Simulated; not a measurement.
# 2H-VS2 monolayer in a perpendicular field

Aim: how the 2H-VS2 monolayer screens a field along its normal, and what the field does to its bands. A positive field points along +c.

Main program and level: unnamed code; plane-wave DFT, PBE-D3(BJ), built-in PAW (set soft_1); PAW set soft_1.

## 1. The structure

The cell holds 3 atoms: 2 S and 1 V. Its edges and angles: a = 3.170 Å, b = 3.170 Å, c = 37.448 Å, α = 90.0°, β = 90.0°, γ = 120.0°. Vacuum lies along c.

## 2. Relaxation

The starting cell is a guess, so the in-plane lattice and the atoms are relaxed first, with the slab cut off from its images along the normal.

File input.yaml:

```yaml
crystal:
  lattice:
    - [3.17, 0.0, 0.0]
    - [-1.585, 2.74530053, 0.0]
    - [0.0, 0.0, 37.4484923681]
  atoms:
    - { symbol: S, position: [0.3333333333, 0.6666666667, 0.4566271943] }
    - { symbol: V, position: [0.0, 0.0, 0.5], spin: 1.0 }
    - { symbol: S, position: [0.3333333333, 0.6666666667, 0.5433728057] }
  periodic: [true, true, false]
magnetization:
  spin_polarized: true
kpoints:
  mp_grid: { grid: [12, 12, 1] }
hamiltonian:
  xc: pbe
  dispersion: d3bj
  pseudopotentials: { kind: paw, paw: { folder: soft_1 } }
scf:
  occupations: { method: fermi_dirac, width: 0.05 }
  convergence: { dr2_threshold: 1.0e-09 }
relax:
  f_tol: 0.004
  max_steps: 90
  cell: {}
output:
  write_potential: true
  write_density: true
  volumetric_format: npy
```

The run is started by

```console
$ dft run input.yaml --threads 2 --pin off --max-ram 3072MiB --backend cpu --events-out ev --progress --plain --runs-dir out
```

Numbers of over 12 decimals in the logs are rounded to 6 here.

What it wrote:

```text
Warning: relax.cell: scf.convergence.dr2_threshold = 1e-9 eV is looser than the 1.70918209669e-10 eV advised for a relaxation that steers and ends on the stress (1e-10 eV for each atom of the cell: 3, times the square of relax.cell.stress_2d_tol = 0.05 N/m over 13.2 Å (the atoms' height at the walk's start and 5 Å past either face), 3.774e-2 GPa, over a crystal's default 0.05). What an SCF threshold leaves in a stress goes as its square root, and in the free energy as the threshold itself, and one threshold admits the most on a small cell: [figures from the program's tests cut] Set scf.convergence.dr2_threshold to 1.70918209669e-10 eV or tighter. [rest of the remark cut]
Engine: dft, aarch64-unknown-linux-gnu
Pseudopotentials: kind: paw
Pseudopotential: S, paw, valence charge 6, recommended cutoff 420 eV (normal), soft_1/S.paw
Pseudopotential: V, paw, valence charge 13, recommended cutoff 420 eV (normal), soft_1/V.paw
Functional definition: PBE
  parameter kappa = 0.804
  parameter beta = 0.066725
  exchange = pbe_x(kappa = kappa, mu = beta*pi^2/3)
  correlation = pbe_c(beta = beta)
Crystal: 3 atoms, lattice volume = 325.899 Å³
Basis set: ecut = 420 eV, 6353 PW (Γ), exchange–correlation on 48×48×512 points (8 copies of the dense FFT grid, shifted against one another)
Bands: 17, of which v1, the nominal top of the filled ones, is band 13 counted from 1 (12 counted from 0)
Symmetry: 12 space group operations
Space group: P-6m2 (ITA 187), of the structure as read, at distance tolerance 6.9e-5 Å
Magnetic group: BNS 187.209 (UNI 1439), of the structure as read, at distance tolerance 6.9e-5 Å
k-points: 19 of 144 (time reversal used)
Non-local potential: S, projectors of the file, l = 0: 2, l = 1: 2, l = 2: 1
Non-local potential: V, projectors of the file, l = 0: 3, l = 1: 2, l = 2: 3, l = 3: 1
PAW form: soft (Blöchl's): semilocal exchange-correlation on the pseudo side does not see the compensation charge
PAW one-centre angular grid: S, 110 points (default); XC on 64 Gauss nodes
PAW one-centre angular grid: V, 590 points (default); XC on 64 Gauss nodes
Initial density: superposition of atomic densities (neutral atoms: chi_scale 0, normalization atom)
Starting moments: Σ|m| = 1 μB on 1 of 3 sites
Initial wavefunctions: pseudopotential atomic-orbital guess
Functional: x = pbe(κ = 0.804, μ = 0.219515), c = pbe(β = 0.066725)
SCF iter   1: F=—  HF=-4720.733098 eV  |F-HF|=—  |Δ(HF+E_count)|=         —  Δρ=1.42e-2 (↑1.42e-2 ↓1.13e-2)  dr2=2.43e0  dr2_m=3.57e-2  M=0.825 μB ∫|m|=0.990 μB  β_m=0.30  ethr=3.10e-3  ⟨swp⟩=17.0  Hψ=6718  notcnv=0
Mixer restart at iter 1: flushing history
preconditioner: auto → LDOS  [metal: Δε(μ)=0.009 eV  Ē_g=7.422 eV  σ=0.050 eV  W_gap=0.05  n_scr=20 (ndim 8)  ℏωp=8.5 eV  f_vac=0.799  D(μ)=1.34/eV (n_scr^D=10)]
spin=Collinear: LDOS preconditioning applied to the charge; magnetization (m = ρ↑ − ρ↓) channel mixes plain (no charge-response kernel on spin).
SCF iter   2: F=—  HF=-4719.889453 eV  |F-HF|=—  |Δ(HF+E_count)|=   8.44e-1  Δρ=6.52e-3 (↑6.52e-3 ↓6.31e-3)  dr2=5.14e-1  dr2_m=1.32e-2  M=0.856 μB ∫|m|=1.034 μB  β_m=0.40  ethr=3.10e-3  ⟨swp⟩=3.6  Hψ=1702  notcnv=0
SCF iter   3: F=—  HF=-4719.733826 eV  |F-HF|=—  |Δ(HF+E_count)|=   1.56e-1  Δρ=2.81e-3 (↑2.14e-3 ↓2.81e-3)  dr2=3.51e-2  dr2_m=3.45e-3  M=0.893 μB ∫|m|=1.082 μB  β_m=0.63  ethr=2.06e-3  ⟨swp⟩=3.7  Hψ=1411  notcnv=0
SCF iter   4: F=—  HF=-4719.789137 eV  |F-HF|=—  |Δ(HF+E_count)|=         —  Δρ=1.42e-3 (↑1.20e-3 ↓1.42e-3)  dr2=3.21e-3  dr2_m=4.65e-3  M=0.963 μB ∫|m|=1.206 μB  β_m=0.63  ethr=1.40e-4  ⟨swp⟩=4.3  Hψ=1824  notcnv=0
SCF iter   5: F=—  HF=-4719.791164 eV  |F-HF|=—  |Δ(HF+E_count)|=   2.03e-3  Δρ=9.51e-4 (↑9.51e-4 ↓6.32e-4)  dr2=7.24e-4  dr2_m=1.81e-3  M=0.974 μB ∫|m|=1.241 μB  β_m=0.81  ethr=1.28e-5  ⟨swp⟩=3.0  Hψ=1216  notcnv=0
SCF iter   6: F=—  HF=-4719.792347 eV  |F-HF|=—  |Δ(HF+E_count)|=   1.18e-3  Δρ=4.58e-4 (↑3.12e-4 ↓4.58e-4)  dr2=5.94e-3  dr2_m=3.44e-5  M=0.979 μB ∫|m|=1.269 μB  β_m=0.63  ethr=2.90e-6  ⟨swp⟩=3.5  Hψ=1663  notcnv=0
SCF iter   7: F=—  HF=-4719.791662 eV  |F-HF|=—  |Δ(HF+E_count)|=   6.85e-4  Δρ=7.14e-5 (↑4.25e-5 ↓7.14e-5)  dr2=1.34e-5  dr2_m=5.61e-6  M=0.982 μB ∫|m|=1.280 μB  β_m=0.74  ethr=2.90e-6  ⟨swp⟩=3.8  Hψ=1450  notcnv=0
SCF iter   8: F=—  HF=-4719.791699 eV  |F-HF|=—  |Δ(HF+E_count)|=         —  Δρ=4.90e-5 (↑4.90e-5 ↓2.17e-5)  dr2=3.99e-6  dr2_m=3.61e-6  M=0.982 μB ∫|m|=1.284 μB  β_m=0.74  ethr=5.37e-8  ⟨swp⟩=3.1  Hψ=1451  notcnv=0
SCF iter   9: F=—  HF=-4719.791699 eV  |F-HF|=—  |Δ(HF+E_count)|=   6.27e-7  Δρ=7.87e-6 (↑7.87e-6 ↓5.58e-6)  dr2=3.89e-7  dr2_m=7.41e-8  M=0.982 μB ∫|m|=1.286 μB  β_m=0.87  ethr=1.60e-8  ⟨swp⟩=3.1  Hψ=1219  notcnv=0
SCF iter  10: F=—  HF=-4719.791700 eV  |F-HF|=—  |Δ(HF+E_count)|=   3.30e-7  Δρ=2.34e-6 (↑2.34e-6 ↓1.26e-6)  dr2=1.96e-8  dr2_m=8.51e-9  M=0.982 μB ∫|m|=1.286 μB  β_m=0.92  ethr=1.55e-9  ⟨swp⟩=2.9  Hψ=1301  notcnv=0
SCF iter  11: F=—  HF=-4719.791700 eV  |F-HF|=—  |Δ(HF+E_count)|=   1.45e-8  Δρ=4.16e-7 (↑4.16e-7 ↓1.83e-7)  dr2=1.46e-9  dr2_m=1.10e-10  M=0.982 μB ∫|m|=1.286 μB  β_m=0.94  ethr=7.83e-11  ⟨swp⟩=3.5  Hψ=1408  notcnv=0
SCF iter  12: F=—  HF=-4719.791700 eV  |F-HF|=—  |Δ(HF+E_count)|=   4.14e-9  Δρ=1.14e-7 (↑1.14e-7 ↓1.04e-7)  dr2=1.88e-10  dr2_m=1.46e-12  M=0.982 μB ∫|m|=1.286 μB  β_m=0.97  ethr=5.82e-12  ⟨swp⟩=3.2  Hψ=1372  notcnv=0
SCF iter  13: F=-4719.791700 eV  HF=-4719.791700 eV  |F-HF|=5.37e-11  |Δ(HF+E_count)|=   1.11e-9  Δρ=5.58e-8 (↑1.47e-8 ↓5.58e-8)  dr2=4.93e-11  dr2_m=1.48e-12  M=0.982 μB ∫|m|=1.286 μB  ethr=1.00e-12  ⟨swp⟩=7.8  Hψ=4448  notcnv=0
SCF 1 converged in 13 iterations: F = -4719.791700 eV  dr2 = 4.93e-11
  greatest PAW one-centre occupation: 1.000 electrons in one spin orbital (limit 2), on the V atom at site 1 (counted from 0), in its partial waves of l = 0
relax step   1: F+E_penalty+E_count = -4719.79169977 eV  Δ(F+E_penalty+E_count) = +0.000e0 eV  max|allowed force component| = 1.925e0 eV/Å  Δτ_max = 0.0000 Å  P = -3.685 N/m  Ω = 325.899 Å³  fix = [c, alpha, beta]  reactions: c +0.000 N/m  (13 SCF iters, accepted)
Crystal: 3 atoms, lattice volume = 336.894 Å³
Basis set: ecut = 420 eV, 6701 PW (Γ), exchange–correlation on 48×48×512 points (8 copies of the dense FFT grid, shifted against one another)
Initial density: handed on by an earlier stage of this run
Starting moments: Σ|m| = 1 μB on 1 of 3 sites; this step starts from the density that it was given
Initial wavefunctions: those handed on with the density
iter 1 solved again at ethr=2.42e-4 eV; its pass at ethr=3.10e-3 eV (dr2=6.06e-2 eV) is discarded
[...]
SCF iter   7: F=—  HF=-4720.074674 eV  |F-HF|=—  |Δ(HF+E_count)|=   7.36e-7  Δρ=2.24e-6 (↑2.24e-6 ↓1.69e-6)  dr2=2.27e-8  dr2_m=5.24e-9  M=0.932 μB ∫|m|=1.112 μB  β_m=0.85  ethr=1.57e-9  ⟨swp⟩=3.1  Hψ=1388  notcnv=0
SCF iter   8: F=—  HF=-4720.074675 eV  |F-HF|=—  |Δ(HF+E_count)|=   1.62e-7  Δρ=5.99e-7 (↑5.99e-7 ↓4.66e-7)  dr2=6.61e-10  dr2_m=5.47e-10  M=0.932 μB ∫|m|=1.112 μB  β_m=0.88  ethr=9.10e-11  ⟨swp⟩=3.7  Hψ=1534  notcnv=0
SCF iter   9: F=-4720.074675 eV  HF=-4720.074675 eV  |F-HF|=4.97e-9  |Δ(HF+E_count)|=   4.08e-8  Δρ=1.72e-7 (↑1.72e-7 ↓7.83e-8)  dr2=1.49e-10  dr2_m=2.12e-11  M=0.932 μB ∫|m|=1.112 μB  ethr=2.64e-12  ⟨swp⟩=8.9  Hψ=5105  notcnv=0
SCF 3 converged in 9 iterations: F = -4720.074675 eV  dr2 = 1.49e-10
relax step   3: F+E_penalty+E_count = -4720.07467468 eV  Δ(F+E_penalty+E_count) = -7.514e-2 eV  max|allowed force component| = 1.072e-1 eV/Å  Δτ_max = 0.0674 Å  P = -1.029 N/m  Ω = 324.488 Å³  energy of the carried Pulay correction = +8.121e-5 eV  fix = [c, alpha, beta]  reactions: c +0.000 N/m  (9 SCF iters, accepted)
[...]
relax step   4: F+E_penalty+E_count = -4720.07858975 eV  Δ(F+E_penalty+E_count) = -3.915e-3 eV  max|allowed force component| = 3.281e-2 eV/Å  Δτ_max = 0.0002 Å  P = -0.197 N/m  Ω = 320.907 Å³  energy of the carried Pulay correction = +2.889e-4 eV  fix = [c, alpha, beta]  reactions: c +0.000 N/m  (9 SCF iters, accepted)
[...]
relax step   5: F+E_penalty+E_count = -4720.07878469 eV  Δ(F+E_penalty+E_count) = -1.949e-4 eV  max|allowed force component| = 1.702e-3 eV/Å  Δτ_max = 0.0013 Å  P = -0.003 N/m  Ω = 320.220 Å³  energy of the carried Pulay correction = +3.290e-4 eV  fix = [c, alpha, beta]  reactions: c +0.000 N/m  (7 SCF iters, accepted)
Initial wavefunctions: pseudopotential atomic-orbital guess (no wavefunctions were taken with the density)
iter 1 solved again at ethr=3.08e-7 eV; its pass at ethr=3.10e-3 eV (dr2=7.69e-5 eV) is discarded
SCF iter   1: F=—  HF=-4720.078351 eV  |F-HF|=—  |Δ(HF+E_count)|=         —  Δρ=8.41e-6 (↑8.41e-6 ↓6.96e-6)  dr2=9.62e-7  dr2_m=5.65e-9  M=0.913 μB ∫|m|=1.073 μB  β_m=0.65  ethr=3.08e-7  ⟨swp⟩=5.8  Hψ=10041  notcnv=0
preconditioner: auto → LDOS  [metal: Δε(μ)=0.008 eV  Ē_g=7.348 eV  σ=0.050 eV  W_gap=0.04  n_scr=18 (ndim 8)  ℏωp=8.6 eV  f_vac=0.811  D(μ)=1.09/eV (n_scr^D=8)]
spin=Collinear: LDOS preconditioning applied to the charge; magnetization (m = ρ↑ − ρ↓) channel mixes plain (no charge-response kernel on spin).
SCF iter   2: F=—  HF=-4720.078356 eV  |F-HF|=—  |Δ(HF+E_count)|=   5.19e-6  Δρ=3.82e-6 (↑3.82e-6 ↓2.87e-6)  dr2=8.31e-8  dr2_m=1.72e-9  M=0.913 μB ∫|m|=1.073 μB  β_m=0.55  ethr=3.85e-9  ⟨swp⟩=3.2  Hψ=1406  notcnv=0
SCF iter   3: F=—  HF=-4720.078356 eV  |F-HF|=—  |Δ(HF+E_count)|=   2.29e-7  Δρ=1.42e-6 (↑1.22e-6 ↓1.42e-6)  dr2=1.36e-8  dr2_m=2.36e-10  M=0.913 μB ∫|m|=1.073 μB  β_m=0.58  ethr=3.32e-10  ⟨swp⟩=3.3  Hψ=1287  notcnv=0
SCF iter   4: F=—  HF=-4720.078356 eV  |F-HF|=—  |Δ(HF+E_count)|=   2.44e-7  Δρ=6.19e-7 (↑5.64e-7 ↓6.19e-7)  dr2=1.27e-9  dr2_m=1.55e-10  M=0.913 μB ∫|m|=1.073 μB  β_m=0.69  ethr=5.43e-11  ⟨swp⟩=3.0  Hψ=1297  notcnv=0
SCF iter   5: F=—  HF=-4720.078357 eV  |F-HF|=—  |Δ(HF+E_count)|=   1.32e-7  Δρ=2.27e-7 (↑1.86e-7 ↓2.27e-7)  dr2=1.45e-10  dr2_m=6.01e-11  M=0.913 μB ∫|m|=1.073 μB  β_m=0.76  ethr=5.09e-12  ⟨swp⟩=3.2  Hψ=1387  notcnv=0
SCF iter   6: F=-4720.078357 eV  HF=-4720.078357 eV  |F-HF|=1.57e-9  |Δ(HF+E_count)|=   1.80e-8  Δρ=9.06e-8 (↑3.50e-8 ↓9.06e-8)  dr2=9.15e-11  dr2_m=3.53e-12  M=0.913 μB ∫|m|=1.073 μB  ethr=1.00e-12  ⟨swp⟩=10.6  Hψ=5253  notcnv=0
SCF 6 converged in 6 iterations: F = -4720.078357 eV  dr2 = 9.15e-11
relax step   6: F+E_penalty+E_count = -4720.07835657 eV  Δ(F+E_penalty+E_count) = +4.281e-4 eV  max|allowed force component| = 2.090e-3 eV/Å  Δτ_max = 0.0000 Å  P = +0.008 N/m  Ω = 320.220 Å³  fix = [c, alpha, beta]  reactions: c +0.000 N/m  stress off target by 8.11e-3 N/m on what of the cell is left free  SCF on the basis re-selected at this cell (its energy is not comparable with the rows above)  (6 SCF iters)
basis re-selected at this cell: Δ(F+E_penalty+E_count) = +4.281e-4 eV, ΔP = +0.011 N/m vs the last step (what re-selecting the basis moved, of the pressure what is left beyond the Pulay correction that the steps carried, after the strain that the cell walked since its last selection, with what the two solves' SCF thresholds leave and, on support functions, any second-order correction that the steps lacked; it is no m [...]
WARN: The output density's exchange-correlation potential varies sharply where the density is thin. Do not read a vacuum level from v_tot or v_xc, or from such a field of the output density. On a cell that repeats whose density bears no net charge and no dipole along the vacuum's axis use v_es (v_loc + v_h of the components); under efield.dipole_correction with no amplitude use v_es + v_field, which holds any externa [...]
SCF converged after 6 iterations
Magnetization: 0.9126 μB (12.9563 up, 12.0437 down)
Absolute magnetization: 1.0732 μB (∫|ρ↑−ρ↓|, with the PAW one-centre terms)
Spin contamination: 0.0166 ħ² per cell (⟨S²⟩ above its minimum at these occupations)
Per-site moments (μB) at R_I (Å): [(-0.022594, 0.969044), (0.742324, 0.969044), (-0.022594, 0.969044)]
Free energy (F): -4720.078357 eV
Harris-Foulkes:  -4720.078357 eV  (|F-HF|=1.57e-9)
Internal energy: -4720.069386 eV  (E = F + TS)
E sigma→0 (E₀):  -4720.073871 eV
Entropy (-TS):   -0.008971 eV (-2.990 meV/atom)
Fermi energy:    -5.935480 eV
--- Per-component energies (eV) ---
  E_band       = -590.753320
  E_kinetic    = 507.937218
  E_local      = -54709.820721  (includes V_loc(G=0)·N_el)
  E_nonlocal   = 149.775245
  E_hartree    = 27002.176270
  E_xc         = -293.236773
  E_vxc        = -311.445705  (∫ρ·V_xc dr)
  E_paw        = -2342.463663  (= ΣΔE_a)
  E_vpaw       = -231.553831  (= ΣTr[D̂ρ^β])
  E_aug_tail   = 0.001037  (compensation charges beyond the density's cutoff)
  E_ewald      = 24966.460306
  E_disp       = -0.898306  (pairwise vdW)
  E_smearing   = -0.008971  (= −TS)
  E_closure    = 0.000000  (closes the sum)
  Σ components = -4720.078357   (vs F -4720.078357, Δ=0.00e0)
--- Forces (eV/Å), atoms counted from 1 ---
  atom   1  S     -0.00000000    -0.00000000    -0.00208969
  atom   2  V     -0.00000000     0.00000000     0.00000000
  atom   3  S      0.00000000    -0.00000000     0.00208969
  max |Σ_I F_I| component: 6.48e-17 eV/Å
--- 2D stress c σ (N/m, compression-positive) ---
        0.008111       0.000000       0.000000
        0.000000       0.008111       0.000000
        0.000000       0.000000       0.000000
  P = ½ c Tr σ = 0.0081 N/m
--- Band table (eV; the first three rows and the last of 38) ---
  k-point 0 ↑: bands = [... 9 lower, -7.5074, -6.9686, -6.9686, -5.8878, -3.2959, -3.2959, -3.1506, -3.1506]
  k-point 1 ↑: bands = [... 9 lower, -7.7483, -7.1063, -6.8716, -5.9302, -3.5042, -3.4563, -3.2923, -3.1898]
  k-point 2 ↑: bands = [... 9 lower, -7.7778, -7.4385, -6.8964, -6.1088, -3.9740, -3.7308, -3.6381, -2.9520]
  k-point 18 ↓: bands = [... 9 lower, -9.1724, -8.9856, -7.3673, -5.1438, -3.9563, -3.1873, -2.9045, -1.9104]
  the weakly bound empty levels are not read free of the cell's end (no_gap_told)
--- Relaxed structure (5 steps of the walk, 5 accepted, 1 SCFs on fresh bases) ---
  F+E_penalty+E_count = -4720.07835657 eV   max|allowed force component| = 2.090e-3 eV/Å   (the final SCF, on the basis selected at the relaxed cell)
  cell:  # Å, volume = 320.2198 Å³
    - [3.142256, 0.0, 0.0]
    - [-1.571128, 2.721274, 0.0]
    - [0.0, 0.0, 37.4484923681]
  atoms:
    - { symbol: S, position: [0.333333, 0.666667, 0.460146] }
    - { symbol: V, position: [0.0, -2.8783559898885975e-17, 0.5] }
    - { symbol: S, position: [0.333333, 0.666667, 0.539854] }
```

The job ended after 80 s (2 threads of Arm Neoverse V1, shared host; peak memory 0.61 GiB).

Relaxation path:

| step | energy less that of the first step (eV) | largest force component (eV/Å) | volume (Å³) |
| --- | --- | --- | --- |
| 1 | 0.0000 | 1.9252 | 325.90 |
| 2 | -0.2078 | 0.7250 | 336.89 |
| 3 | -0.2830 | 0.1072 | 324.49 |
| 4 | -0.2869 | 0.0328 | 320.91 |
| 5 | -0.2871 | 0.0017 | 320.22 |
| 6* | -0.2867 | 0.0021 | 320.22 |

Relaxation steps marked * repeat the geometry before them on a plane-wave basis chosen anew for their cell, so energy and pressure can jump there.

Forces are held to the 12 operations that the run works with; a distortion that breaks them can't arise in this run.

| cell as run | before | after | change |
| --- | --- | --- | --- |
| a (Å) | 3.170 | 3.142 | -0.9 % |
| b (Å) | 3.170 | 3.142 | -0.9 % |

The atoms that moved most (Å, along periodic axes as changes of fractional coordinates times the final cell, across vacuum about the mean position):

| atom | dx | dy | dz | length |
| --- | --- | --- | --- | --- |
| S3 | 0.000 | 0.000 | -0.132 | 0.132 |
| S1 | 0.000 | 0.000 | 0.132 | 0.132 |

The relaxed structure:

```xyz
3
Lattice="3.1423 0.0000 0.0000 -1.5711 2.7213 0.0000 0.0000 0.0000 37.4485" Properties=species:S:1:pos:R:3
S     0.0000    1.8142   17.2318
V     0.0000    0.0000   18.7242
S     0.0000    1.8142   20.2167
```

This step gave:

| Item | Value |
| --- | --- |
| energy at zero smearing | -4720.0739 eV |
| total moment | 0.9126 μB |
| site moments | -0.02259, 0.7423, -0.02259 μB |

Site moment by atom:

| atom | site moment (μB) |
| --- | --- |
| S1 | -0.023 |
| V2 | 0.742 |
| S3 | -0.023 |

The lattice constant a goes from 3.170 to 3.142 Å.

[end of part 1 of 2]

[Logs are printed without paths, hosts, clocks, repeated set-up lines and the standing remarks that a program may print on its own settings, such as how far it seeks lower states.]

[Hosts, paths, dates, database ids (printed as entryN), source tags and the programs' standing remarks are cut or masked in the printed files.]

[Maps of the electrostatic potential energy from the program leave out the sawtooth potential of an applied field or a dipole correction, so their vacuum need not be flat; planar profiles and work functions include it.]
